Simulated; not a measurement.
# From PBE to G0W0: SnS2/ZrS2 (heterobilayer)

Wanted: the gap of SnS2/ZrS2 (heterobilayer) with a many-body correction, and the time that it takes.

Calculated with an electronic-structure code; PBE, then G0W0 on it, plane waves, PAW.

### Step 1. Set-up

The cell holds 6 atoms: 1 Sn, 4 S and 1 Zr. Its edges and angles: a = 3.690 Å, b = 3.690 Å, c = 44.800 Å, α = 90.0°, β = 90.0°, γ = 120.0°. Regions: layer 1 (SnS2), 3 atoms (1 Sn and 2 S); layer 2 (ZrS2), 3 atoms (1 Zr and 2 S). Vacuum lies along c.

As a file:

```cif
data_structure
_symmetry_space_group_name_H-M 'P 1'
_symmetry_Int_Tables_number 1
_cell_length_a 3.6900
_cell_length_b 3.6900
_cell_length_c 44.8000
_cell_angle_alpha 90.000
_cell_angle_beta 90.000
_cell_angle_gamma 120.000
_cell_volume 528.28
loop_
_atom_site_label
_atom_site_type_symbol
_atom_site_fract_x
_atom_site_fract_y
_atom_site_fract_z
_atom_site_occupancy
Sn1 Sn 0.00000 0.00000 0.43415 1
S2 S 0.33333 0.66667 0.46652 1
S3 S 0.66667 0.33333 0.40179 1
Zr4 Zr 0.33333 0.66667 0.56585 1
S5 S 0.66667 0.33333 0.59821 1
S6 S 0.00000 0.00000 0.53348 1
```

The start is a generated structure, not a measured one. In the band run's own cell and settings the largest force is 0.09 eV/Å. The Coulomb interaction is cut off across the vacuum.

### Step 2. Relaxation

The structure is relaxed first.

This step: DFT, PBE-D3(BJ), plane waves, PAW; PAW set soft_1.

File input.yaml:

```yaml
crystal:
  lattice:
    - [3.69, 0.0, 0.0]
    - [-1.845, 3.19563374, 0.0]
    - [0.0, 0.0, 44.8]
  atoms:
    - { symbol: Sn, position: [0.0, 0.0, 0.4341517857] }
    - { symbol: S, position: [0.3333333333, 0.6666666667, 0.4665178572] }
    - { symbol: S, position: [0.6666666667, 0.3333333333, 0.4017857142] }
    - { symbol: Zr, position: [0.3333333333, 0.6666666667, 0.5658482143] }
    - { symbol: S, position: [0.6666666667, 0.3333333333, 0.5982142858] }
    - { symbol: S, position: [0.0, 0.0, 0.5334821428] }
  periodic: [true, true, false]
kpoints:
  mp_grid: { grid: [6, 6, 1] }
hamiltonian:
  xc: pbe
  dispersion: d3bj
  pseudopotentials: { kind: paw, paw: { folder: soft_1 } }
scf:
  occupations: { method: fermi_dirac, width: 0.02 }
relax:
  f_tol: 0.01
  max_steps: 100
  cell: {}
output:
  write_density: true
  write_potential: true
  elf: true
  volumetric_format: npy
```

Run with:

```console
$ dft run input.yaml --threads 4 --pin off --max-ram 17510MiB --backend cpu --events-out ev --progress --plain --runs-dir out
```

Numbers of over 12 decimals in the logs are rounded to 6 here.

The log of the run:

```text
Engine: dft, aarch64-unknown-linux-gnu
Pseudopotentials: kind: paw
Pseudopotential: Sn, paw, valence charge 14, recommended cutoff 420 eV (normal), soft_1/Sn.paw
Pseudopotential: S, paw, valence charge 6, recommended cutoff 420 eV (normal), soft_1/S.paw
Pseudopotential: Zr, paw, valence charge 12, recommended cutoff 420 eV (normal), soft_1/Zr.paw
Functional definition: PBE
  parameter kappa = 0.804
  parameter beta = 0.066725
  exchange = pbe_x(kappa = kappa, mu = beta*pi^2/3)
  correlation = pbe_c(beta = beta)
Crystal: 6 atoms, lattice volume = 528.277 Å³
Basis set: ecut = 420 eV, 10373 PW (Γ), exchange–correlation on 50×50×600 points (8 copies of the dense FFT grid, shifted against one another)
Bands: 31, of which v1, the nominal top of the filled ones, is band 25 counted from 1 (24 counted from 0)
Symmetry: 6 space group operations
Space group: P3m1 (ITA 156), of the structure as read, at distance tolerance 8.1e-5 Å
k-points: 7 of 36 (time reversal used)
Non-local potential: Sn, projectors of the file, l = 0: 2, l = 1: 2, l = 2: 2, l = 3: 1
Non-local potential: S, projectors of the file, l = 0: 2, l = 1: 2, l = 2: 1
Non-local potential: Zr, projectors of the file, l = 0: 3, l = 1: 2, l = 2: 2, l = 3: 1
PAW form: soft (Blöchl's): semilocal exchange-correlation on the pseudo side does not see the compensation charge
PAW one-centre angular grid: Sn, 590 points (default); XC on 64 Gauss nodes
PAW one-centre angular grid: S, 110 points (default); XC on 64 Gauss nodes
PAW one-centre angular grid: Zr, 590 points (default); XC on 64 Gauss nodes
Initial wavefunctions: pseudopotential atomic-orbital guess
Functional: x = pbe(κ = 0.804, μ = 0.219515), c = pbe(β = 0.066725)
SCF iter   1: F=—  HF=-13825.221211 eV  |F-HF|=—  |Δ(HF+E_count)|=         —  Δρ=2.36e-2  dr2=4.78e0  ethr=3.10e-3  ⟨swp⟩=19.4  Hψ=1814  notcnv=0
preconditioner: auto → Resta (q_TF=auto, 1.842 Å⁻¹)  ε∞=1.8  [insulator: Δε(μ)=1.539 eV  Ē_g=11.912 eV  σ=0.020 eV  W_gap=1.00  n_scr=26 (ndim 8)  ℏωp=10.5 eV  f_vac=0.717  D(μ)=0.00/eV (n_scr^D=0)  ε∞_Penn≈1.8  vacuum switching on, ρ_ref=1.0e-2 e/Å³]
SCF iter   2: F=—  HF=-13823.928428 eV  |F-HF|=—  |Δ(HF+E_count)|=    1.29e0  Δρ=9.88e-3  dr2=6.77e-1  ethr=3.10e-3  ⟨swp⟩=4.3  Hψ=570  notcnv=0  defer=13
SCF iter   3: F=—  HF=-13823.854683 eV  |F-HF|=—  |Δ(HF+E_count)|=   7.37e-2  Δρ=5.42e-3  dr2=1.99e-1  ethr=1.35e-3  ⟨swp⟩=4.0  Hψ=485  notcnv=0  defer=12
SCF iter   4: F=—  HF=-13823.835923 eV  |F-HF|=—  |Δ(HF+E_count)|=   1.88e-2  Δρ=2.25e-3  dr2=2.30e-2  ethr=3.99e-4  ⟨swp⟩=3.6  Hψ=407  notcnv=0  defer=12
SCF iter   5: F=—  HF=-13823.840400 eV  |F-HF|=—  |Δ(HF+E_count)|=   4.48e-3  Δρ=8.37e-4  dr2=2.07e-2  ethr=4.61e-5  ⟨swp⟩=4.1  Hψ=491  notcnv=0  defer=12
SCF iter   6: F=—  HF=-13823.838861 eV  |F-HF|=—  |Δ(HF+E_count)|=   1.54e-3  Δρ=3.96e-4  dr2=3.72e-3  ethr=4.13e-5  ⟨swp⟩=3.9  Hψ=355  notcnv=0  defer=12
SCF iter   7: F=—  HF=-13823.838629 eV  |F-HF|=—  |Δ(HF+E_count)|=   2.31e-4  Δρ=1.70e-4  dr2=3.35e-4  ethr=7.44e-6  ⟨swp⟩=1.4  Hψ=290  notcnv=0  defer=12
SCF iter   8: F=—  HF=-13823.838715 eV  |F-HF|=—  |Δ(HF+E_count)|=   8.59e-5  Δρ=1.04e-4  dr2=3.50e-4  ethr=6.70e-7  ⟨swp⟩=2.9  Hψ=378  notcnv=0  defer=12
SCF iter   9: F=—  HF=-13823.838687 eV  |F-HF|=—  |Δ(HF+E_count)|=   2.79e-5  Δρ=3.59e-5  dr2=6.48e-6  ethr=6.70e-7  ⟨swp⟩=2.6  Hψ=294  notcnv=0  defer=12
SCF iter  10: F=—  HF=-13823.838670 eV  |F-HF|=—  |Δ(HF+E_count)|=   1.71e-5  Δρ=1.58e-5  dr2=2.43e-6  ethr=1.30e-8  ⟨swp⟩=3.4  Hψ=463  notcnv=0  defer=12
SCF iter  11: F=—  HF=-13823.838670 eV  |F-HF|=—  |Δ(HF+E_count)|=   3.66e-7  Δρ=4.14e-6  dr2=1.57e-7  ethr=4.85e-9  ⟨swp⟩=2.6  Hψ=375  notcnv=0  defer=12
SCF iter  12: F=-13823.838670 eV  HF=-13823.838670 eV  |F-HF|=1.54e-8  |Δ(HF+E_count)|=   7.22e-9  Δρ=1.16e-6  dr2=2.07e-8  ethr=2.00e-10  ⟨swp⟩=16.0  Hψ=2310  notcnv=0
SCF 1 converged in 12 iterations: F = -13823.838670 eV  dr2 = 2.07e-8
  greatest PAW one-centre occupation: 0.997 electrons in one spin orbital (limit 2), on the Zr atom at site 3 (counted from 0), in its partial waves of l = 0
relax step   1: F+E_penalty+E_count = -13823.83866991 eV  Δ(F+E_penalty+E_count) = +0.000e0 eV  max|allowed force component| = 2.503e-1 eV/Å  Δτ_max = 0.0000 Å  P = -1.454 N/m  Ω = 528.277 Å³  fix = [c, alpha, beta]  reactions: c -0.000 N/m  (12 SCF iters, dr2 threshold 1.00e-7 eV, accepted)
[...]
relax step   2: F+E_penalty+E_count = -13823.82632551 eV  Δ(F+E_penalty+E_count) = +1.234e-2 eV  max|allowed force component| = 5.118e-1 eV/Å  Δτ_max = 0.1428 Å  P = +0.518 N/m  Ω = 513.749 Å³  energy of the carried Pulay correction = +2.615e-4 eV  fix = [c, alpha, beta]  (9 SCF iters, dr2 threshold 6.00e-7 eV, rejected (line search))
[...]
relax step   3: F+E_penalty+E_count = -13823.85542683 eV  Δ(F+E_penalty+E_count) = -1.676e-2 eV  max|allowed force component| = 5.547e-2 eV/Å  Δτ_max = 0.0641 Å  P = -0.288 N/m  Ω = 520.388 Å³  energy of the carried Pulay correction = +1.411e-4 eV  fix = [c, alpha, beta]  reactions: c -0.000 N/m  (14 SCF iters, accepted)
[...]
relax step   4: F+E_penalty+E_count = -13823.85613029 eV  Δ(F+E_penalty+E_count) = -7.035e-4 eV  max|allowed force component| = 3.733e-2 eV/Å  Δτ_max = 0.0556 Å  P = -0.098 N/m  Ω = 519.387 Å³  energy of the carried Pulay correction = +1.591e-4 eV  fix = [c, alpha, beta]  reactions: c -0.000 N/m  (8 SCF iters, dr2 threshold 1.92e-7 eV, accepted)
[...]
relax step   5: F+E_penalty+E_count = -13823.85665124 eV  Δ(F+E_penalty+E_count) = -5.210e-4 eV  max|allowed force component| = 2.119e-3 eV/Å  Δτ_max = 0.0181 Å  P = +0.002 N/m  Ω = 519.220 Å³  energy of the carried Pulay correction = +1.622e-4 eV  fix = [c, alpha, beta]  reactions: c +0.000 N/m  (8 SCF iters, dr2 threshold 8.71e-8 eV, accepted)
[...]
relax step   6: F+E_penalty+E_count = -13823.85650210 eV  Δ(F+E_penalty+E_count) = +1.491e-4 eV  max|allowed force component| = 2.131e-3 eV/Å  Δτ_max = 0.0000 Å  P = +0.002 N/m  Ω = 519.220 Å³  fix = [c, alpha, beta]  reactions: c +0.000 N/m  stress off target by 1.81e-3 N/m on what of the cell is left free  SCF on the basis re-selected at this cell (its energy is not comparable with the rows above)  (7 SCF iters)
basis re-selected at this cell: Δ(F+E_penalty+E_count) = +1.491e-4 eV, ΔP = -0.001 N/m vs the last step (what re-selecting the basis moved, of the pressure what is left beyond the Pulay correction that the steps carried, after the strain that the cell walked since its last selection, with what the two solves' SCF thresholds leave and, on support functions, any second-order correction that the steps lacked; it is no m [...]
SCF converged after 7 iterations
Free energy (F): -13823.856502 eV
Harris-Foulkes:  -13823.856502 eV  (|F-HF|=2.04e-10)
Internal energy: -13823.856502 eV  (E = F + TS)
E sigma→0 (E₀):  -13823.856502 eV
Fermi energy:    -5.936175 eV
--- Per-component energies (eV) ---
  E_band       = -944.656441
  E_kinetic    = 906.099440
  E_local      = -150633.866509  (includes V_loc(G=0)·N_el)
  E_nonlocal   = 355.965340
  E_hartree    = 74739.881686
  E_xc         = -635.661347
  E_vxc        = -593.206875  (∫ρ·V_xc dr)
  E_paw        = -9769.497248  (= ΣΔE_a)
  E_vpaw       = -459.411615  (= ΣTr[D̂ρ^β])
  E_aug_tail   = 0.000271  (compensation charges beyond the density's cutoff)
  E_ewald      = 71214.932783
  E_disp       = -1.710919  (pairwise vdW)
  E_smearing   = -0.000000  (= −TS)
  E_closure    = 0.000000  (closes the sum)
  Σ components = -13823.856502   (vs F -13823.856502, Δ=0.00e0)
--- Forces (eV/Å), atoms counted from 1 ---
  atom   1  Sn     0.00000000     0.00000000    -0.00213141
  atom   2  S     -0.00000000    -0.00000000    -0.00154747
  atom   3  S      0.00000000     0.00000000    -0.00105594
  atom   4  Zr    -0.00000000    -0.00000000     0.00157900
  atom   5  S      0.00000000     0.00000000     0.00108840
  atom   6  S     -0.00000000    -0.00000000     0.00206788
  max |Σ_I F_I| component: 4.65e-7 eV/Å
--- 2D stress c σ (N/m, compression-positive) ---
        0.001815       0.000000       0.000000
        0.000000       0.001815       0.000000
        0.000000       0.000000       0.000000
  P = ½ c Tr σ = 0.0018 N/m
--- Band table (eV; the first three rows and the last of 7) ---
  k-point 0: bands = [... 21 lower, -6.8309, -6.8309, -6.4625, -6.4625, -4.7746, -4.7746, -4.2433, -3.7396, ... 2 higher]
  k-point 1: bands = [... 21 lower, -7.5058, -7.0451, -6.7363, -6.6831, -4.7620, -4.0401, -3.7714, -3.4489, ... 2 higher]
  k-point 2: bands = [... 21 lower, -7.4320, -7.3404, -7.1229, -6.8966, -5.1574, -4.6238, -3.2939, -2.9760, ... 2 higher]
  k-point 6: bands = [... 21 lower, -8.2730, -8.1285, -7.3997, -7.2935, -4.0797, -4.0366, -3.2872, -3.2413, ... 2 higher]
--- Relaxed structure (5 steps of the walk, 4 accepted, 1 SCFs on fresh bases) ---
  F+E_penalty+E_count = -13823.85650210 eV   max|allowed force component| = 2.131e-3 eV/Å   (the final SCF, on the basis selected at the relaxed cell)
  cell:  # Å, volume = 519.2198 Å³
    - [3.658232, 0, 0]
    - [-1.829116, 3.168122, 0]
    - [0, 0, 44.8]
  atoms:
    - { symbol: Sn, position: [0, 0, 0.434357] }
    - { symbol: S, position: [0.333333, 0.666667, 0.467465] }
    - { symbol: S, position: [0.666667, 0.333333, 0.401221] }
    - { symbol: Zr, position: [0.333333, 0.666667, 0.565643] }
    - { symbol: S, position: [0.666667, 0.333333, 0.598046] }
    - { symbol: S, position: [0, 0, 0.533269] }
```

Wall time 23 s (4 threads of Arm Neoverse V1, shared host); peak memory 0.83 GiB; 86 s of CPU time.

Relaxation path:

```tsv
step	energy less that of the first step (eV)	largest force component (eV/Å)	volume (Å³)
1	0.0000	0.2503	528.28
2	0.0123	0.5118	513.75
3	-0.0168	0.0555	520.39
4	-0.0175	0.0373	519.39
5	-0.0180	0.0021	519.22
6*	-0.0178	0.0021	519.22
```

Relaxation steps marked * repeat the geometry before them on a plane-wave basis chosen anew for their cell, so energy and pressure can jump there. Relaxation step 2 was tried and not accepted.

The run keeps the 6 symmetry operations that it works with, so distortions that break them were not tested.

```tsv
cell as run	before	after	change
a (Å)	3.690	3.658	-0.9 %
b (Å)	3.690	3.658	-0.9 %
```

The atoms that moved most (Å, along periodic axes as changes of fractional coordinates times the final cell, across vacuum about the mean position):

```tsv
atom	dx	dy	dz	length
S2	0.000	0.000	0.042	0.042
S3	0.000	0.000	-0.025	0.025
S6	0.000	0.000	-0.010	0.010
Zr4	0.000	0.000	-0.009	0.009
Sn1	0.000	0.000	0.009	0.009
S5	0.000	0.000	-0.008	0.008
```

Final coordinates:

```xyz
6
Lattice="3.6582 0.0000 0.0000 -1.8291 3.1681 0.0000 0.0000 0.0000 44.8000" Properties=species:S:1:pos:R:3
Sn    0.0000    0.0000   19.4592
S     0.0000    2.1121   20.9424
S     1.8291    1.0560   17.9747
Zr    0.0000    2.1121   25.3408
S     1.8291    1.0560   26.7925
S     0.0000    0.0000   23.8904
```

### Step 3. The PBE band structure

Levels along a band path and on the mesh show where this functional puts the band edges.

This step: DFT, PBE, plane waves, PAW; PAW set soft_1.

The cell differs from the one that the last finished run ended in (c 44.800 → 40.800 Å).

File input.yaml:

```yaml
crystal:
  lattice:
    - [3.6582323272, 0.0, 0.0]
    - [-1.8291161636, 3.1681221283, 0.0]
    - [0.0, 0.0, 40.8]
  atoms:
    - { symbol: Sn, position: [0.0, 0.0, 0.4283232498] }
    - { symbol: S, position: [0.3333333333, 0.6666666667, 0.4646774042] }
    - { symbol: S, position: [0.6666666667, 0.3333333333, 0.3919392988] }
    - { symbol: Zr, position: [0.3333333333, 0.6666666667, 0.5724804249] }
    - { symbol: S, position: [0.6666666667, 0.3333333333, 0.6080607012] }
    - { symbol: S, position: [0.0, 0.0, 0.5369328294] }
  periodic: [true, true, false]
kpoints:
  mp_grid: { grid: [6, 6, 1] }
  band_path:
    path:
      - [0, 0, 0]
      - [0.5, 0, 0]
      - [0.3333333333333, 0.3333333333333, 0]
      - [0, 0, 0]
    npoints: 10
hamiltonian:
  xc: pbe
  pseudopotentials: { kind: paw, paw: { folder: soft_1 } }
scf:
  occupations: { method: fermi_dirac, width: 0.02 }
  n_extra_bands: 6
output:
  eigenvalues: true
  forces: true
  stress: true
  write_density: true
  write_potential: true
  elf: true
  volumetric_format: npy
```

The log of the run:

```text
[...]
Crystal: 6 atoms, lattice volume = 472.861 Å³
Basis set: ecut = 420 eV, 9161 PW (Γ), exchange–correlation on 50×50×576 points (8 copies of the dense FFT grid, shifted against one another)
Bands: 31, of which v1, the nominal top of the filled ones, is band 25 counted from 1 (24 counted from 0)
Symmetry: 6 space group operations
[...]
k-points: 7 of 36 (time reversal used)
[...]
SCF iter   1: F=—  HF=-13823.492057 eV  |F-HF|=—  |Δ(HF+E_count)|=         —  Δρ=2.47e-2  dr2=4.62e0  ethr=3.10e-3  ⟨swp⟩=22.6  Hψ=1918  notcnv=0
[...]
SCF iter  11: F=-13822.145589 eV  HF=-13822.145589 eV  |F-HF|=2.77e-9  |Δ(HF+E_count)|=   6.94e-7  Δρ=2.54e-6  dr2=3.97e-8  ethr=2.00e-10  ⟨swp⟩=30.9  Hψ=2836  notcnv=0
SCF 1 converged in 11 iterations: F = -13822.145589 eV  dr2 = 3.97e-8
[...]
NSCF: frozen V_eff on 31 k-points
SCF converged after 11 iterations
Free energy (F): -13822.145589 eV
[...]
Internal energy: -13822.145589 eV  (E = F + TS)
E sigma→0 (E₀):  -13822.145589 eV
Fermi energy:    -5.936193 eV
[...]
--- Forces (eV/Å), atoms counted from 1 ---
  atom   1  Sn     0.00000000    -0.00000000    -0.06911053
  atom   2  S      0.00000000     0.00000000    -0.02596399
  atom   3  S      0.00000000    -0.00000000    -0.08828413
  atom   4  Zr     0.00000000     0.00000000     0.07389004
  atom   5  S      0.00000000    -0.00000000     0.08747530
  atom   6  S      0.00000000     0.00000000     0.02199208
  max |Σ_I F_I| component: 1.23e-6 eV/Å
--- 2D stress c σ (N/m, compression-positive) ---
        2.526317       0.000000       0.000000
        0.000000       2.526317       0.000000
        0.000000       0.000000       0.000000
  P = ½ c Tr σ = 2.5263 N/m
--- Band table (eV; the first three rows and the last of 7) ---
  k-point 0: bands = [... 21 lower, -6.8309, -6.8309, -6.4625, -6.4625, -4.7747, -4.7747, -4.2434, -3.7396, ... 2 higher]
  k-point 1: bands = [... 21 lower, -7.5059, -7.0451, -6.7363, -6.6831, -4.7620, -4.0402, -3.7715, -3.4490, ... 2 higher]
  k-point 2: bands = [... 21 lower, -7.4320, -7.3404, -7.1229, -6.8966, -5.1575, -4.6238, -3.2939, -2.9760, ... 2 higher]
  k-point 6: bands = [... 21 lower, -8.2730, -8.1285, -7.3997, -7.2935, -4.0797, -4.0367, -3.2872, -3.2414, ... 2 higher]
```

The job ended after 10 s (4 threads; peak memory 0.84 GiB; 39 s of CPU time).

In the SCF lines HF is the Harris–Foulkes energy and dr2 the Hartree energy of the density residual, in eV; the loop may stop once dr2 is under the threshold and the program's other checks hold. Hψ counts applications of the Hamiltonian.

This step gave:

| Property | Result |
| --- | --- |
| filled bands | 25 |
| gap | 1.061 eV |
| valence top at | Γ |
| conduction bottom at | M |
| least direct gap | 1.589 eV |
| cell height | 40.8 Å |
| thickness between outer atoms | 8.818 Å |
| ionisation potential (top face) | 6.428 eV |
| electron affinity (top face) | 5.367 eV |

Over mesh and path the gap is 1.061 eV, from k = Γ to k = (0.500, 0.000, 0.000). The least direct gap found is 1.589 eV, at k = (0.500, 0.000, 0.000).

Electronic bands along the path, in eV, zero at the top of the highest nominally filled band:

```tsv
point	band 22	band 23	band 24	band 25	band 26	band 27	band 28	band 29
Γ	-0.37	-0.37	0.00	0.00	1.69	1.69	2.22	2.72
halfway	-0.90	-0.86	-0.35	-0.34	1.51	2.33	2.86	3.26
M	-1.21	-0.95	-0.71	-0.53	1.06	1.39	3.43	3.73
halfway	-1.79	-1.24	-0.99	-0.70	1.77	2.15	3.35	3.42
K	-1.81	-1.67	-0.94	-0.83	2.38	2.43	3.18	3.22
halfway	-1.52	-1.08	-0.66	-0.37	2.10	2.40	2.64	3.56
Γ	-0.37	-0.37	0.00	0.00	1.69	1.69	2.22	2.72
```

ELF in the ca plane at fractional y = 0.000, with atoms of Sn and S within 0.2 Å of it. It is the smooth field of the valence electrons, not physical close to the nuclei.

Values, 6 rows by 16 columns, each cell a mean:
```
0.03 0.17 0.13 0.14 0.16 0.08 0.80 0.50 0.63 0.12 0.09 0.02 0.00 0.00 0.00 0.00
0.29 0.49 0.29 0.30 0.48 0.16 0.51 0.77 0.31 0.25 0.53 0.22 0.02 0.00 0.00 0.00
0.60 0.72 0.34 0.37 0.73 0.39 0.09 0.23 0.12 0.38 0.80 0.49 0.06 0.00 0.00 0.00
0.54 0.69 0.34 0.36 0.69 0.33 0.18 0.40 0.14 0.35 0.76 0.43 0.05 0.00 0.00 0.00
0.17 0.36 0.24 0.25 0.35 0.10 0.64 0.81 0.44 0.20 0.36 0.12 0.01 0.00 0.00 0.00
0.02 0.15 0.10 0.11 0.13 0.09 0.82 0.29 0.66 0.11 0.04 0.01 0.00 0.00 0.00 0.00
```
Columns run along c (16.0 Å, from fractional 0.36 to 0.75 of the cell), rows up along a (3.7 Å). Atoms in or near the plane, at fractional coordinates: Sn at (0.43, 0.00), S at (0.54, 0.00).

Valence density in the ca plane at fractional y = 0.000, with atoms of Sn and S within 0.2 Å of it. It is the smooth field of the valence electrons, not physical close to the nuclei.

Ten steps, logarithmic in the rise over the least value, from '0' (0 e/Å³) to '9' (11 e/Å³), each cell a mean:
```
00011379984210001344454311000000000000000000
00011246753211001234544211111000000000000000
00112233332221100123333221222110000000000000
01222222222222100011222222233210000000000000
01233221122332100001112233333211000000000000
01223221122332100001112233333210000000000000
01122222222221100112322222222210000000000000
00112235543211000134443211111100000000000000
00011368874210001245454311110000000000000000
00001379985210001344244311000000000000000000
```
Columns run along c (16.0 Å, from fractional 0.36 to 0.75 of the cell), rows up along a (3.7 Å). Atoms in or near the plane, at fractional coordinates: Sn at (0.43, 0.00), S at (0.54, 0.00).

[end of part 1 of 2]

[Paths, hosts, dates, memory and timing lines, banners, echoed tables and standing remarks are left out of the program output.]

[Logs are printed without paths, hosts, clocks, repeated set-up lines and the standing remarks that a program may print on its own settings, such as how far it seeks lower states.]

[Runs of the session that timed out or met a known fault of the program may be left out.]

[Cells called generated may have been cut or substituted from an entry of the Crystallography Open Database or the Materials Project.]

[Hosts, paths, dates, database ids (printed as entryN), source tags and the programs' standing remarks are cut or masked in the printed files.]
